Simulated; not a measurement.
# Cd on Al(100), quarter in the top layer, both faces: core shifts and d bands, part 3 of 3

Wanted: the photoemission signature of Cd on Al(100), quarter in the top layer, both faces. Spin–orbit coupling is left out of the bands throughout.

DFT, PBE, plane-wave PAW, default files, scalar-relativistic.

So far, work function, upper face (eV): step 2 (the clean face) 4.29; step 3 (relaxation) 4.21; step 4 (bands by layer) 4.21.

**6. Density and potential on the grid**

This step: DFT, PBE, plane-wave PAW, default files, scalar-relativistic.

The density, the localisation function and the potential are written on the grid, to look at the bonding.

The input, input.yaml:

```yaml
crystal:
  lattice:
    - [5.713422792, 0.0, 0.0]
    - [0.0, 5.713422792, 0.0]
    - [0.0, 0.0, 22.08]
  atoms:
    - { symbol: Cd, position: [0.0, 0.0, 0.7062741071] }
    - { symbol: Al, position: [0.5, 0.0, 0.6830644156] }
    - { symbol: Al, position: [0.0, 0.5, 0.6830644156] }
    - { symbol: Al, position: [0.5, 0.5, 0.6840025317] }
    - { symbol: Al, position: [0.2486486785, 0.2486486785, 0.5909399962] }
    - { symbol: Al, position: [0.7513513215, 0.2486486785, 0.5909399962] }
    - { symbol: Al, position: [0.2486486785, 0.7513513215, 0.5909399962] }
    - { symbol: Al, position: [0.7513513215, 0.7513513215, 0.5909399962] }
    - { symbol: Al, position: [0.0, 0.0, 0.5] }
    - { symbol: Al, position: [0.5, 0.0, 0.5] }
    - { symbol: Al, position: [0.0, 0.5, 0.5] }
    - { symbol: Al, position: [0.5, 0.5, 0.5] }
    - { symbol: Al, position: [0.2486486785, 0.2486486785, 0.4090600038] }
    - { symbol: Al, position: [0.7513513215, 0.2486486785, 0.4090600038] }
    - { symbol: Al, position: [0.2486486785, 0.7513513215, 0.4090600038] }
    - { symbol: Al, position: [0.7513513215, 0.7513513215, 0.4090600038] }
    - { symbol: Cd, position: [0.0, 0.0, 0.2937258929] }
    - { symbol: Al, position: [0.5, 0.0, 0.3169355844] }
    - { symbol: Al, position: [0.0, 0.5, 0.3169355844] }
    - { symbol: Al, position: [0.5, 0.5, 0.3159974683] }
kpoints:
  mp_grid: { grid: [8, 8, 1] }
scf:
  occupations: { method: fermi_dirac, width: 0.05 }
  n_extra_bands: 16
hamiltonian:
  xc: pbe
  pseudopotentials: { kind: paw }
output:
  forces: true
  write_density: true
  write_potential: true
  elf: true
  volumetric_format: npy
```

The run is started by

```
dft run input.yaml --threads 4 --pin off --max-ram 12288MiB --backend cpu --events-out ev --progress --plain --runs-dir out
```

Wall time 16 s (4 threads of Arm Neoverse V2, shared host); peak memory 1.7 GiB; 61 s of CPU time.

Electrostatic potential energy in the ca plane at fractional y = 0.000, with atoms of Cd and Al within 0.2 Å of it. With pseudopotentials it is smooth inside the atoms' cores, unlike the true potential.

Values in eV, 8 rows by 16 columns, each cell a mean:
```
-21  -9   4   3 -10 -12   1   4  -3 -21 -10   5   6   6   6   6
 -3   1   3   2   0  -2   2   2   3  -3   2   6   6   6   6   6
 -3  -5   2   2  -3  -5   2   2  -2  -5   4   6   6   6   6   6
-10 -11   1   3 -10 -11   1   3 -10 -11   1   6   6   6   6   6
-10 -12   1   3 -10 -12   1   3  -9 -12   2   6   6   6   6   6
  0  -1   2   2   0  -1   2   2   0  -2   4   6   6   6   6   6
 -9  -1   3   2  -3  -5   2   2   2  -9  -1   5   6   6   6   6
-22 -11   4   3 -10 -11   1   4  -4 -22 -12   5   6   6   6   6
```
Columns run along c (16.0 Å, from fractional 0.28 to 1.00 of the cell; values clipped at the 3rd and 97th percentile), rows up along a (5.7 Å). Atoms in or near the plane, at fractional coordinates: Cd at (0.71, 0.00), Al at (0.68, 0.50), Al at (0.50, 0.00), Al at (0.50, 0.50), Cd at (0.29, 0.00), Al at (0.32, 0.50).

ELF in the ca plane at fractional y = 0.000, with atoms of Cd and Al within 0.2 Å of it. It is the smooth field of the valence electrons, not physical close to the nuclei.

Values, 8 rows by 16 columns, each cell a mean:
```
0.55 0.28 0.24 0.40 0.38 0.28 0.46 0.28 0.21 0.54 0.32 0.22 0.06 0.00 0.00 0.00
0.29 0.31 0.53 0.60 0.60 0.60 0.59 0.58 0.34 0.29 0.26 0.16 0.03 0.00 0.00 0.00
0.68 0.57 0.59 0.55 0.59 0.57 0.56 0.58 0.58 0.65 0.52 0.13 0.01 0.00 0.00 0.00
0.49 0.26 0.41 0.32 0.30 0.21 0.39 0.34 0.32 0.36 0.70 0.19 0.01 0.00 0.00 0.00
0.56 0.32 0.46 0.37 0.38 0.28 0.43 0.40 0.39 0.42 0.68 0.17 0.01 0.00 0.00 0.00
0.58 0.55 0.61 0.60 0.60 0.61 0.59 0.62 0.55 0.59 0.43 0.13 0.01 0.00 0.00 0.00
0.29 0.25 0.45 0.56 0.58 0.56 0.57 0.51 0.27 0.29 0.25 0.18 0.04 0.00 0.00 0.00
0.66 0.31 0.20 0.35 0.31 0.21 0.42 0.23 0.22 0.65 0.36 0.22 0.07 0.00 0.00 0.00
```
Columns run along c (16.0 Å, from fractional 0.28 to 1.00 of the cell), rows up along a (5.7 Å). Atoms in or near the plane, at fractional coordinates: Cd at (0.71, 0.00), Al at (0.68, 0.50), Al at (0.50, 0.00), Al at (0.50, 0.50), Cd at (0.29, 0.00), Al at (0.32, 0.50).

Valence density in the ca plane at fractional y = 0.000, with atoms of Cd and Al within 0.2 Å of it. It is the smooth field of the valence electrons, not physical close to the nuclei.

Ten steps, logarithmic in the rise over the least value, from '0' (0 e/Å³) to '9' (24 e/Å³), each cell a mean:
```
00000000000000026897410000111000111000012589
00000000000000013564210001111111111110001356
00000000000000001222110111111111111111101122
00000000000000000111111111111111111111111111
00000000000000000111111111111111111111111111
00000000000000000111111111111111111111111111
00000000000000000100011100011000111000110000
00000000000000000100011100011000111000110000
00000000000000000110011110111100111101111001
00000000000000000111111111111111111111111111
00000000000000000111111111111111111111111111
00000000000000001111111111111111111111111111
00000000000000012443110011111111111111001234
00000000000000025786310000111100111100001478
00000000000000136998410000011000011000012699
```
Columns run along c (16.0 Å, from fractional 0.00 to 0.72 of the cell), rows up along a (5.7 Å). Atoms in or near the plane, at fractional coordinates: Cd at (0.71, 0.00), Al at (0.68, 0.50), Al at (0.50, 0.00), Al at (0.50, 0.50), Cd at (0.29, 0.00), Al at (0.32, 0.50).

**7. Results**

| Quantity | Value |
| --- | --- |
| work function | 4.21 eV |
| change from the clean face | -0.08 eV |
| Cd 4d centre of the filled part above −10 eV, from the plotted curve, layer 1 | -8.53 eV |

**Reading.** The Fermi level of Cd on Al(100), quarter in the top layer, both faces lies 4.21 eV below the vacuum, a change of -0.08 eV from the clean face. Only the strongest levels a point were stored, too few to count surface states. A full set of core levels wasn't obtained: the run with holes didn't end in its time. At 21.2 eV the valence spectrum has its highest listed peak within 10.8 eV at 8.6 eV (Cd 4d). At 1486.7 eV the valence spectrum has its highest listed peak within 12.2 eV at 8.6 eV (Cd 4d). The shell named is the one with most of the intensity, cross sections included, not always the one with most states there. In the main run, from 1486.7 eV towards hard X-rays the Al 3s share grows by 20 points, as its cross section falls more slowly with photon energy than those of the shells it gains on. Semilocal functionals put filled localised shells such as Cd 4d too near the top of the filled states. Spin–orbit coupling is left out, which matters for the heavy atoms here. The slab's own atoms span 9.1 Å, so bulk bands appear as a few quantum-well levels, and states of the two faces can mix.

[Logs are printed without paths, hosts, clocks, repeated set-up lines and the standing remarks that a program may print on its own settings, such as how far it seeks lower states.]

[Hosts, paths, dates, database ids (printed as entryN), source tags and the programs' standing remarks are cut or masked in the printed files.]

[Maps of the electrostatic potential energy from the program leave out the sawtooth potential of an applied field or a dipole correction, so their vacuum need not be flat; work functions include it.]
